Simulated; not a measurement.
**Simulated STM of Al(332)**

Aim: Tersoff-Hamann images and vacuum spectra of Al(332).

Main program and level: unnamed code; plane-wave DFT, PBE, built-in PAW, in the first sound run; inputs show where later runs differ.

### Step 1. Starting point

The cell holds 21 atoms: 21 Al. Cell: a = 2.864 Å, b = 13.432 Å, c = 25.635 Å, α = 90.0°, β = 90.0°, γ = 90.0°. Vacuum lies along c.

### Step 2. Relaxation

The structure is relaxed first, because levels and dipoles at a surface follow the positions of the outer atoms.

Contents of input.yaml:

```yaml
crystal:
  lattice:
    - [2.86378246, 0.0, 0.0]
    - [0.0, 13.4323304, 0.0]
    - [0.0, 0.0, 25.6346290124]
  atoms:
    - { symbol: Al, position: [0.5, 0.54545455, 0.3315827194] }
    - { symbol: Al, position: [0.0, 0.72727273, 0.3484244475] }
    - { symbol: Al, position: [0.5, 0.90909091, 0.3652661756] }
    - { symbol: Al, position: [0.0, 0.09090909, 0.3821079036] }
    - { symbol: Al, position: [0.5, 0.27272727, 0.3989496317] }
    - { symbol: Al, position: [0.0, 0.45454545, 0.4157913597] }
    - { symbol: Al, position: [0.5, 0.63636364, 0.4326330878] }
    - { symbol: Al, position: [0.0, 0.81818182, 0.4494748158] }
    - { symbol: Al, position: [0.5, 0.0, 0.4663165439] }
    - { symbol: Al, position: [0.0, 0.18181818, 0.4831582719] }
    - { symbol: Al, position: [0.5, 0.36363636, 0.5] }
    - { symbol: Al, position: [0.0, 0.54545455, 0.5168417281] }
    - { symbol: Al, position: [0.5, 0.72727273, 0.5336834561] }
    - { symbol: Al, position: [0.0, 0.90909091, 0.5505251842] }
    - { symbol: Al, position: [0.5, 0.09090909, 0.5673669122] }
    - { symbol: Al, position: [0.0, 0.27272727, 0.5842086403] }
    - { symbol: Al, position: [0.5, 0.45454545, 0.6010503683] }
    - { symbol: Al, position: [0.0, 0.63636364, 0.6178920964] }
    - { symbol: Al, position: [0.5, 0.81818182, 0.6347338244] }
    - { symbol: Al, position: [0.0, 0.0, 0.6515755525] }
    - { symbol: Al, position: [0.5, 0.18181818, 0.6684172806] }
kpoints:
  mp_grid: { grid: [10, 2, 1] }
hamiltonian:
  xc: pbe
scf:
  occupations: { method: fermi_dirac, width: 0.1 }
  convergence: { dr2_threshold: 1.0e-08 }
efield:
  axis: 3
  dipole_correction: true
  ramp_position: 0.97
  ramp_width: 0.06
relax:
  f_tol: 0.015
  max_steps: 90
  constraints: [{ sites: [0, 1, 2, 3, 4, 5, 6] }]
output:
  write_potential: true
  write_density: true
  volumetric_format: npy
```

Started as:

```bash
$ dft run input.yaml --threads 2 --pin off --max-ram 3072MiB --backend cpu --events-out ev --progress --plain --runs-dir out
```

Numbers of over 12 decimals in the logs are rounded to 6 here.

The program printed:

```text
Engine: dft, aarch64-unknown-linux-gnu
Pseudopotentials: kind: paw
Pseudopotential: Al, paw, valence charge 3, recommended cutoff 420 eV (normal), Al.paw
Functional definition: PBE
  parameter kappa = 0.804
  parameter beta = 0.066725
  exchange = pbe_x(kappa = kappa, mu = beta*pi^2/3)
  correlation = pbe_c(beta = beta)
Crystal: 21 atoms, lattice volume = 986.094 Å³
Basis set: ecut = 420 eV, 19269 PW (Γ), exchange–correlation on 40×180×360 points (8 copies of the dense FFT grid, shifted against one another)
Bands: 53, of which v1, the nominal top of the filled ones, is band 32 counted from 1 (31 counted from 0)
Symmetry: 2 space group operations
k-points: 12 of 20
Non-local potential: Al, projectors of the file, l = 0: 2, l = 1: 2, l = 2: 1
PAW form: soft (Blöchl's): semilocal exchange-correlation on the pseudo side does not see the compensation charge
PAW one-centre angular grid: Al, 110 points (default); XC on 64 Gauss nodes
Initial density: superposition of atomic densities (neutral atoms: chi_scale 0, normalization atom), corrected by the library's trained network
Initial wavefunctions: pseudopotential atomic-orbital guess
Functional: x = pbe(κ = 0.804, μ = 0.219515), c = pbe(β = 0.066725)
SCF iter   1: F=—  HF=-11283.175252 eV  |F-HF|=—  |Δ(HF+E_count)|=         —  Δρ=1.22e-3  dr2=1.07e-1  ethr=1.77e-3  p=0.000 e·Å  D=3.60e-10 V/Å  ΔV_dip=-0.00 eV  dr2_dipole=5.09e-8  V_vac-E_F(+/−)=3.97/3.97 eV  ⟨swp⟩=13.9  Hψ=4323  notcnv=0  defer=6
efield: sawtooth ramp at fractional position 0.9700 (set: `efield.ramp_position`, or a place that a band, a saddle search or an elastic batch's reference lends), width 0.0600; the density the first Hamiltonian is built on has a dipole p = 0.000 e·Å; the dipole correction subtracts the counter field D = 3.60e-10 V/Å, which shifts the + side's vacuum level by -0.00 eV against the − side's; the planar-averaged density in the ramp window peaks in size at 5.1e-7 e/Å³
preconditioner: auto → LDOS  [metal: Δε(μ)=0.006 eV  Ē_g=6.254 eV  σ=0.100 eV  W_gap=0.02  n_scr=80 (ndim 8)  ℏωp=9.4 eV  f_vac=0.529  D(μ)=10.65/eV (n_scr^D=50)  β→1.0]
SCF iter   2: F=—  HF=-11283.171904 eV  |F-HF|=—  |Δ(HF+E_count)|=   3.35e-3  Δρ=4.24e-4  dr2=5.34e-3  ethr=1.69e-4  p=0.000 e·Å  D=1.55e-6 V/Å  ΔV_dip=-0.00 eV  dr2_dipole=8.29e-10  V_vac-E_F(+/−)=4.05/4.05 eV  ⟨swp⟩=3.2  Hψ=1191  notcnv=0  defer=22
SCF iter   3: F=—  HF=-11283.171890 eV  |F-HF|=—  |Δ(HF+E_count)|=   1.40e-5  Δρ=1.75e-4  dr2=1.71e-3  ethr=8.48e-6  p=-0.000 e·Å  D=-1.50e-6 V/Å  ΔV_dip=0.00 eV  dr2_dipole=2.65e-8  V_vac-E_F(+/−)=4.05/4.05 eV  ⟨swp⟩=2.4  Hψ=1050  notcnv=0  defer=22
SCF iter   4: F=—  HF=-11283.171730 eV  |F-HF|=—  |Δ(HF+E_count)|=   1.60e-4  Δρ=5.98e-5  dr2=2.63e-4  ethr=2.72e-6  p=-0.000 e·Å  D=-1.29e-7 V/Å  ΔV_dip=0.00 eV  dr2_dipole=1.19e-9  V_vac-E_F(+/−)=4.05/4.05 eV  ⟨swp⟩=2.2  Hψ=875  notcnv=0  defer=22
SCF iter   5: F=—  HF=-11283.171729 eV  |F-HF|=—  |Δ(HF+E_count)|=   3.40e-7  Δρ=1.30e-5  dr2=1.12e-5  ethr=4.17e-7  p=-0.000 e·Å  D=-1.59e-7 V/Å  ΔV_dip=0.00 eV  dr2_dipole=2.46e-12  V_vac-E_F(+/−)=4.05/4.05 eV  ⟨swp⟩=2.0  Hψ=862  notcnv=0  defer=22
SCF iter   6: F=—  HF=-11283.172414 eV  |F-HF|=—  |Δ(HF+E_count)|=   6.85e-4  Δρ=2.72e-6  dr2=1.15e-7  ethr=1.77e-8  p=0.000 e·Å  D=2.90e-8 V/Å  ΔV_dip=-0.00 eV  dr2_dipole=2.39e-10  V_vac-E_F(+/−)=4.05/4.05 eV  ⟨swp⟩=2.7  Hψ=1110  notcnv=0  defer=22
SCF iter   7: F=—  HF=-11283.172394 eV  |F-HF|=—  |Δ(HF+E_count)|=   1.98e-5  Δρ=6.95e-7  dr2=1.58e-8  ethr=1.59e-11  p=-0.000 e·Å  D=-1.13e-7 V/Å  ΔV_dip=0.00 eV  dr2_dipole=2.94e-14  V_vac-E_F(+/−)=4.05/4.05 eV  ⟨swp⟩=11.4  Hψ=4639  notcnv=0
SCF iter   8: F=-11283.172394 eV  HF=-11283.172394 eV  |F-HF|=3.72e-9  |Δ(HF+E_count)|=   2.50e-8  Δρ=3.04e-7  dr2=2.55e-9  ethr=1.59e-11  p=-0.000 e·Å  D=-6.75e-8 V/Å  ΔV_dip=0.00 eV  dr2_dipole=5.93e-12  V_vac-E_F(+/−)=4.05/4.05 eV  ⟨swp⟩=9.8  Hψ=3897  notcnv=0
SCF 1 converged in 8 iterations: F = -11283.172394 eV  dr2 = 2.55e-9
  greatest PAW one-centre occupation: 0.487 electrons in one spin orbital (limit 2), on the Al atom at site 0 (counted from 0), in its partial waves of l = 0
relax step   1: F+E_penalty+E_count = -11283.17239430 eV  Δ(F+E_penalty+E_count) = +0.000e0 eV  max|allowed force component| = 2.317e-1 eV/Å  Δτ_max = 0.0000 Å  (8 SCF iters, accepted)
Initial density: handed on by an earlier stage of this run
Initial wavefunctions: those handed on with the density
iter 1 solved again at ethr=1.01e-4 eV; its pass at ethr=3.10e-3 eV (dr2=6.35e-2 eV) is discarded
SCF iter   1: F=—  HF=-11283.236294 eV  |F-HF|=—  |Δ(HF+E_count)|=         —  Δρ=1.36e-3  dr2=5.68e-2  ethr=1.01e-4  p=-0.000 e·Å  D=-6.72e-8 V/Å  ΔV_dip=0.00 eV  dr2_dipole=9.69e-6  V_vac-E_F(+/−)=4.06/4.06 eV  ⟨swp⟩=2.5  Hψ=2668  notcnv=0  defer=28
efield: sawtooth ramp at fractional position 0.9700 (set: `efield.ramp_position`, or a place that a band, a saddle search or an elastic batch's reference lends), width 0.0600; the density the first Hamiltonian is built on has a dipole p = -0.000 e·Å; the dipole correction subtracts the counter field D = -6.72e-8 V/Å, which shifts the + side's vacuum level by +0.00 eV against the − side's; the planar-averaged density in the ramp window peaks in size at 4.7e-8 e/Å³
preconditioner: auto → LDOS  [metal: Δε(μ)=0.027 eV  Ē_g=6.276 eV  σ=0.100 eV  W_gap=0.07  n_scr=80 (ndim 8)  ℏωp=9.4 eV  f_vac=0.532  D(μ)=10.37/eV (n_scr^D=50)  β→1.0]
SCF iter   2: F=—  HF=-11283.228069 eV  |F-HF|=—  |Δ(HF+E_count)|=   8.22e-3  Δρ=4.12e-4  dr2=4.39e-3  ethr=9.02e-5  p=0.003 e·Å  D=4.98e-4 V/Å  ΔV_dip=-0.01 eV  dr2_dipole=1.37e-7  V_vac-E_F(+/−)=4.04/4.05 eV  ⟨swp⟩=2.9  Hψ=967  notcnv=0  defer=28
SCF iter   3: F=—  HF=-11283.228050 eV  |F-HF|=—  |Δ(HF+E_count)|=   1.92e-5  Δρ=1.34e-4  dr2=7.99e-4  ethr=6.97e-6  p=0.001 e·Å  D=1.48e-4 V/Å  ΔV_dip=-0.00 eV  dr2_dipole=2.39e-6  V_vac-E_F(+/−)=4.04/4.05 eV  ⟨swp⟩=2.2  Hψ=1033  notcnv=0  defer=28
SCF iter   4: F=—  HF=-11283.227974 eV  |F-HF|=—  |Δ(HF+E_count)|=   7.60e-5  Δρ=4.17e-5  dr2=7.70e-5  ethr=1.27e-6  p=0.001 e·Å  D=2.09e-4 V/Å  ΔV_dip=-0.01 eV  dr2_dipole=1.00e-6  V_vac-E_F(+/−)=4.04/4.05 eV  ⟨swp⟩=2.2  Hψ=996  notcnv=0  defer=28
SCF iter   5: F=—  HF=-11283.228680 eV  |F-HF|=—  |Δ(HF+E_count)|=   7.06e-4  Δρ=1.01e-5  dr2=3.95e-6  ethr=1.22e-7  p=0.001 e·Å  D=2.36e-4 V/Å  ΔV_dip=-0.01 eV  dr2_dipole=2.19e-7  V_vac-E_F(+/−)=4.04/4.05 eV  ⟨swp⟩=2.7  Hψ=958  notcnv=0  defer=28
[...]
relax step   2: F+E_penalty+E_count = -11283.22865998 eV  Δ(F+E_penalty+E_count) = -5.627e-2 eV  max|allowed force component| = 7.361e-2 eV/Å  Δτ_max = 0.1391 Å  (7 SCF iters, accepted)
SCF iter   1: F=—  HF=-11283.233966 eV  |F-HF|=—  |Δ(HF+E_count)|=         —  Δρ=4.99e-4  dr2=1.08e-2  ethr=9.57e-5  p=0.001 e·Å  D=2.42e-4 V/Å  ΔV_dip=-0.01 eV  dr2_dipole=1.89e-5  V_vac-E_F(+/−)=4.04/4.05 eV  ⟨swp⟩=2.1  Hψ=1434  notcnv=0  defer=29
efield: sawtooth ramp at fractional position 0.9700 (set: `efield.ramp_position`, or a place that a band, a saddle search or an elastic batch's reference lends), width 0.0600; the density the first Hamiltonian is built on has a dipole p = 0.001 e·Å; the dipole correction subtracts the counter field D = 2.42e-4 V/Å, which shifts the + side's vacuum level by -0.01 eV against the − side's; the planar-averaged density in the ramp window peaks in size at 4.5e-8 e/Å³
preconditioner: auto → LDOS  [metal: Δε(μ)=0.005 eV  Ē_g=6.266 eV  σ=0.100 eV  W_gap=0.01  n_scr=80 (ndim 8)  ℏωp=9.4 eV  f_vac=0.531  D(μ)=10.50/eV (n_scr^D=50)  β→1.0]
SCF iter   2: F=—  HF=-11283.232480 eV  |F-HF|=—  |Δ(HF+E_count)|=   1.49e-3  Δρ=1.55e-4  dr2=7.63e-4  ethr=1.71e-5  p=0.002 e·Å  D=3.46e-4 V/Å  ΔV_dip=-0.01 eV  dr2_dipole=6.56e-5  V_vac-E_F(+/−)=4.04/4.05 eV  ⟨swp⟩=2.7  Hψ=1038  notcnv=0  defer=29
SCF iter   3: F=—  HF=-11283.232508 eV  |F-HF|=—  |Δ(HF+E_count)|=   2.82e-5  Δρ=5.20e-5  dr2=1.51e-4  ethr=1.21e-6  p=0.002 e·Å  D=3.99e-4 V/Å  ΔV_dip=-0.01 eV  dr2_dipole=8.18e-6  V_vac-E_F(+/−)=4.04/4.05 eV  ⟨swp⟩=2.0  Hψ=957  notcnv=0  defer=29
SCF iter   4: F=—  HF=-11283.232501 eV  |F-HF|=—  |Δ(HF+E_count)|=   6.42e-6  Δρ=1.22e-5  dr2=7.93e-6  ethr=2.39e-7  p=0.002 e·Å  D=4.15e-4 V/Å  ΔV_dip=-0.01 eV  dr2_dipole=2.29e-7  V_vac-E_F(+/−)=4.04/4.05 eV  ⟨swp⟩=2.3  Hψ=1008  notcnv=0  defer=29
SCF iter   5: F=—  HF=-11283.233136 eV  |F-HF|=—  |Δ(HF+E_count)|=   6.35e-4  Δρ=3.91e-6  dr2=5.34e-7  ethr=1.26e-8  p=0.002 e·Å  D=4.30e-4 V/Å  ΔV_dip=-0.01 eV  dr2_dipole=1.38e-9  V_vac-E_F(+/−)=4.04/4.05 eV  ⟨swp⟩=2.5  Hψ=1128  notcnv=0  defer=29
SCF iter   6: F=—  HF=-11283.233136 eV  |F-HF|=—  |Δ(HF+E_count)|=   1.51e-7  Δρ=1.05e-6  dr2=2.69e-8  ethr=8.47e-10  p=0.002 e·Å  D=4.40e-4 V/Å  ΔV_dip=-0.01 eV  dr2_dipole=1.09e-9  V_vac-E_F(+/−)=4.04/4.05 eV  ⟨swp⟩=2.3  Hψ=1006  notcnv=0  defer=29
SCF iter   7: F=-11283.233136 eV  HF=-11283.233136 eV  |F-HF|=7.34e-9  |Δ(HF+E_count)|=   4.55e-8  Δρ=2.72e-7  dr2=1.84e-9  ethr=1.59e-11  p=0.002 e·Å  D=4.46e-4 V/Å  ΔV_dip=-0.01 eV  dr2_dipole=1.03e-12  V_vac-E_F(+/−)=4.04/4.05 eV  ⟨swp⟩=10.5  Hψ=4175  notcnv=0
SCF 3 converged in 7 iterations: F = -11283.233136 eV  dr2 = 1.84e-9
relax step   3: F+E_penalty+E_count = -11283.23313610 eV  Δ(F+E_penalty+E_count) = -4.476e-3 eV  max|allowed force component| = 1.479e-2 eV/Å  Δτ_max = 0.0505 Å  (7 SCF iters, accepted)
NSCF: frozen V_eff on 12 k-points
the band table was solved once a step of the walk had ended and its energy, with any forces and stress, was formed, with the checks that follow a solve (4711 applications of the Hamiltonian). They found nothing against the state; the energy, forces and stress were not computed again (output.eigenvalues in the input reference)
SCF converged after 7 iterations
Free energy (F): -11283.233136 eV
Harris-Foulkes:  -11283.233136 eV  (|F-HF|=7.34e-9)
Internal energy: -11282.893603 eV  (E = F + TS)
E sigma→0 (E₀):  -11283.063370 eV
Entropy (-TS):   -0.339533 eV (-16.168 meV/atom)
Fermi energy:    0.222480 eV
Dipole field:    D = 0.000446 V/Å  (p = 0.002429 e·Å, saw-weighted, corrected)
Work function:   Φ+ = 4.0394 eV   Φ− = 4.0508 eV
Levels:          The Fermi level and band energies are counted from a zero that moves with the ramp; work functions are not
--- Per-component energies (eV) ---
  E_band       = -246.674701
  E_kinetic    = 456.408243
  E_local      = -16267.791045  (includes V_loc(G=0)·N_el)
  E_nonlocal   = 219.653948
  E_hartree    = 8006.064054
  E_xc         = -821.549563
  E_vxc        = -590.710957  (∫ρ·V_xc dr)
  E_paw        = -9813.346234  (= ΣΔE_a)
  E_vpaw       = -76.362389  (= ΣTr[D̂ρ^β])
  E_aug_tail   = -0.000045  (compensation charges beyond the density's cutoff)
  E_efield     = 0.000001  (sawtooth field / dipole correction)
  E_vefield    = 0.000349  (∫n·V_field dr)
  E_ewald      = 6937.667038
  E_smearing   = -0.339533  (= −TS)
  E_closure    = 0.000000  (closes the sum)
  Σ components = -11283.233136   (vs F -11283.233136, Δ=0.00e0)
--- Forces (eV/Å), atoms counted from 1 ---
  atom   1  Al     0.00000000     0.08411023     0.23411992
  atom   2  Al     0.00000000     0.13821510     0.01056558
  atom   3  Al    -0.00000000    -0.00016204    -0.11844622
  atom   4  Al     0.00000000     0.00674842     0.02886919
  atom   5  Al     0.00000000     0.00907175     0.03911563
  atom   6  Al    -0.00000000    -0.21263439    -0.19052459
  atom   7  Al    -0.00000000    -0.02967658    -0.01991755
  atom   8  Al     0.00000000     0.00028062     0.01478780
  atom   9  Al     0.00000000    -0.00435200     0.01076054
  atom  10  Al     0.00000000    -0.00715248     0.00932748
  atom  11  Al     0.00000000    -0.00060442     0.00499923
  atom  12  Al    -0.00000000     0.00435885    -0.00240647
  atom  13  Al    -0.00000000     0.00734409    -0.00907356
  atom  14  Al    -0.00000000    -0.00114155    -0.00934750
  atom  15  Al    -0.00000000    -0.00569565    -0.00965618
  atom  16  Al     0.00000000    -0.00207719     0.00778158
  atom  17  Al    -0.00000000    -0.00293150    -0.00264318
  atom  18  Al     0.00000000     0.00000044     0.00416251
  atom  19  Al    -0.00000000     0.00569617    -0.00028389
  atom  20  Al    -0.00000000     0.00791552    -0.00568556
  atom  21  Al     0.00000000     0.00268893     0.00349439
  max |Σ_I F_I| component: 2.32e-6 eV/Å
--- Band table (eV; the first three rows and the last of 12) ---
  k-point 0: bands = [... 28 lower, -0.3019, -0.2189, -0.0829, 0.2826, 0.8762, 1.3060, 1.5297, 1.9927, ... 17 higher]
  k-point 1: bands = [... 28 lower, -0.1930, -0.1139, 0.0560, 0.4487, 0.4976, 0.6360, 0.9773, 1.2761, ... 17 higher]
  k-point 2: bands = [... 28 lower, -0.1373, -0.0618, 0.0841, 0.4474, 1.0326, 1.4616, 1.6754, 2.1503, ... 17 higher]
  k-point 11: bands = [... 28 lower, -0.8371, -0.6098, -0.4104, -0.3642, -0.1658, -0.0965, -0.0551, 0.0335, ... 17 higher]
--- Relaxed structure (3 steps of the walk, 3 accepted, 0 SCFs on fresh bases) ---
  F+E_penalty+E_count = -11283.23313610 eV   max|allowed force component| = 1.479e-2 eV/Å
  atoms:
    - { symbol: Al, position: [0.5, 0.54545455, 0.3315827194] }
    - { symbol: Al, position: [0.0, 0.72727273, 0.348424] }
    - { symbol: Al, position: [0.5, 0.909091, 0.3652661756] }
    - { symbol: Al, position: [0.0, 0.09090909, 0.3821079036] }
    - { symbol: Al, position: [0.5, 0.27272727, 0.398950] }
    - { symbol: Al, position: [0.0, 0.454545, 0.415791] }
    - { symbol: Al, position: [0.5, 0.63636364, 0.432633] }
    - { symbol: Al, position: [1.4073041098511244e-19, 0.816948, 0.449616] }
    - { symbol: Al, position: [0.5, 1.2635874122256203e-5, 0.465756] }
    - { symbol: Al, position: [9.652214208502982e-19, 0.186182, 0.484130] }
    - { symbol: Al, position: [0.5, 0.366450, 0.499851] }
    - { symbol: Al, position: [-1.771060934431186e-18, 0.548557, 0.515060] }
    - { symbol: Al, position: [0.5, 0.731313, 0.533707] }
    - { symbol: Al, position: [-9.47612986174111e-19, 0.913098, 0.549572] }
    - { symbol: Al, position: [0.5, 0.096266, 0.565084] }
    - { symbol: Al, position: [1.820220297575231e-18, 0.283904, 0.586040] }
    - { symbol: Al, position: [0.5, 0.463056, 0.599653] }
    - { symbol: Al, position: [-2.67758850979531e-19, 0.641363, 0.617623] }
    - { symbol: Al, position: [0.5, 0.818789, 0.636159] }
    - { symbol: Al, position: [-1.8887622251586787e-18, -0.00290785, 0.649675] }
    - { symbol: Al, position: [0.5, 0.177443, 0.663167] }
```

It took 4.8 min on 2 threads of Arm Neoverse N1, shared host; peak memory 1.2 GiB; 6.7 min of CPU time.

Relaxation path:

```csv
step,energy less that of the first step (eV),largest force component (eV/Å)
1,0.0000,0.2317
2,-0.0563,0.0736
3,-0.0607,0.0148
```

The run keeps the 2 symmetry operations that it works with, so distortions that break them were not tested.

The atoms that moved most (Å):

```csv
atom,dx,dy,dz,length
Al16,0.000,0.150,0.047,0.157
Al21,0.000,-0.059,-0.135,0.147
Al17,0.000,0.114,-0.036,0.120
Al15,0.000,0.072,-0.059,0.093
Al18,0.000,0.067,-0.007,0.068
Al10,0.000,0.059,0.025,0.064
Al20,0.000,-0.039,-0.049,0.062
Al12,0.000,0.042,-0.046,0.062
```

Final coordinates:

```cif
data_structure
_symmetry_space_group_name_H-M 'P 1'
_symmetry_Int_Tables_number 1
_cell_length_a 2.8638
_cell_length_b 13.4323
_cell_length_c 25.6346
_cell_angle_alpha 90.000
_cell_angle_beta 90.000
_cell_angle_gamma 90.000
_cell_volume 986.09
loop_
_atom_site_label
_atom_site_type_symbol
_atom_site_fract_x
_atom_site_fract_y
_atom_site_fract_z
_atom_site_occupancy
Al1 Al 0.50000 0.54545 0.33158 1
Al2 Al 0.00000 0.72727 0.34842 1
Al3 Al 0.50000 0.90909 0.36527 1
Al4 Al 0.00000 0.09091 0.38211 1
Al5 Al 0.50000 0.27273 0.39895 1
Al6 Al 0.00000 0.45455 0.41579 1
Al7 Al 0.50000 0.63636 0.43263 1
Al8 Al 0.00000 0.81695 0.44962 1
Al9 Al 0.50000 0.00001 0.46576 1
Al10 Al 0.00000 0.18618 0.48413 1
Al11 Al 0.50000 0.36645 0.49985 1
Al12 Al 0.00000 0.54856 0.51506 1
Al13 Al 0.50000 0.73131 0.53371 1
Al14 Al 0.00000 0.91310 0.54957 1
Al15 Al 0.50000 0.09627 0.56508 1
Al16 Al 0.00000 0.28390 0.58604 1
Al17 Al 0.50000 0.46306 0.59965 1
Al18 Al 0.00000 0.64136 0.61762 1
Al19 Al 0.50000 0.81879 0.63616 1
Al20 Al 0.00000 0.99709 0.64967 1
Al21 Al 0.50000 0.17744 0.66317 1
```

Numbers from this step:

| Item | Value |
| --- | --- |
| energy at zero smearing | -11283.0634 eV |
| work function, upper face | 4.039 eV |
| dipole along the normal | 0.002429 e·Å |

The relaxation took 3 steps and lowered the energy by 0.061 eV; the largest force on the free atoms ends at 0.015 eV/Å.

The work function of the upper face is 4.04 eV.

(Continued in part 2 of 3.)

[Logs are printed without paths, hosts, clocks, repeated set-up lines and the standing remarks that a program may print on its own settings, such as how far it seeks lower states.]

[Hosts, paths, dates, database ids (printed as entryN), source tags and the programs' standing remarks are cut or masked in the printed files.]
